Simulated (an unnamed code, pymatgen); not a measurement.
## Powder pattern of Nb2BN

Space group R-3m (no. 166), a = 3.1822 Å, c = 15.7469 Å.

```
site  atom    x    y       z
  6c    Nb  1/3  2/3  0.9190
  3b     N  2/3  1/3     5/6
  3a     B    0    0       0
```

A made-up structure: cell and coordinates come from a r2SCAN relaxation of a made-up starting structure.

Q: Which lines appear with neutrons of λ = 1 Å (absorption by B left out) between 2° and 75°, and how strong are they (lines of intensity 2 or more; isotropic B of 0.64 Å² (Nb), 1.23 Å² (N) and 0.95 Å² (B))?

| 2θ (°) | d (Å) | I | hkl |
| --- | --- | --- | --- |
| 10.932 | 5.2490 | 2.7 | 003 |
| 21.228 | 2.7146 | 3.1 | 101 |
| 25.591 | 2.2576 | 100.0 | 104 |
| 27.901 | 2.0739 | 2.5 | 015 |
| 36.379 | 1.6017 | 47.2 | 018 |
| 36.631 | 1.5911 | 46.8 | 110 |
| 44.795 | 1.3122 | 9.9 | 0 0 12 |
| 45.219 | 1.3006 | 29.4 | 024 |
| 52.583 | 1.1288 | 20.9 | 208 |
| 59.194 | 1.0124 | 31.6 | 1 1 12 |
| 59.543 | 1.0070 | 31.6 | 214 |
| 65.294 | 0.9268 | 12.4 | 1 0 16 |
| 65.789 | 0.9207 | 24.9 | 128 |
| 65.953 | 0.9186 | 12.5 | 300 |

The strongest lines are 104 at 25.59°, 018 at 36.38° and 110 at 36.63°. Calculated with pymatgen: kinematic powder neutron diffraction, constant wavelength, bound coherent scattering lengths of natural elements, Lorentz factor 1/(sin² θ cos θ), nuclear scattering alone. In this Laue class inequivalent planes fall at the same angle; a line is named by one strong member, which may differ between radiations.

Intensity goes as |F|² × multiplicity × Lorentz factor, with F = Σ b exp(−B s²) × Σ exp 2πi(hx + ky + lz) over the elements, s = sin θ/λ (b in fm):

| hkl | s (Å⁻¹) | Nb: b·T × phase sum | N: b·T × phase sum | B: b·T × phase sum | abs F | m | L | I |
| --- | --- | --- | --- | --- | --- | --- | --- | --- |
| 104 | 0.221 | 6.84 × (5.99) | 8.81 × (3.00) | 5.06 × (3.00) | 82.6 | 6 | 20.9 | 100.0 |
| 110 | 0.314 | 6.62 × (6.00) | 8.29 × (3.00) | 4.83 × (3.00) | 79.1 | 6 | 10.7 | 46.8 |
| 015 | 0.241 | 6.80 × (-0.44) | 8.71 × (-3.00) | 5.02 × (3.00) | 14.1 | 6 | 17.7 | 2.5 |

For 104, |F| is 100 % of what all atoms in phase would give; for 015 it is 17 %.

Run times and hardware (Nb2BN), all on 4 threads of Arm Neoverse V2, shared host:

| program | run | level | atoms | k-mesh | cutoff | wall time |
| --- | --- | --- | --- | --- | --- | --- |
| pymatgen | neutron powder pattern | – | – | – | – | 1.2 s |
| unnamed code | cell relaxation | r2SCAN | 4 | 10×10×10 | 500 eV | 24 s |

[Logs are printed without paths, hosts, clocks, repeated set-up lines and the standing remarks that a program may print on its own settings, such as how far it seeks lower states.]

[A formula made up here can match a known compound.]
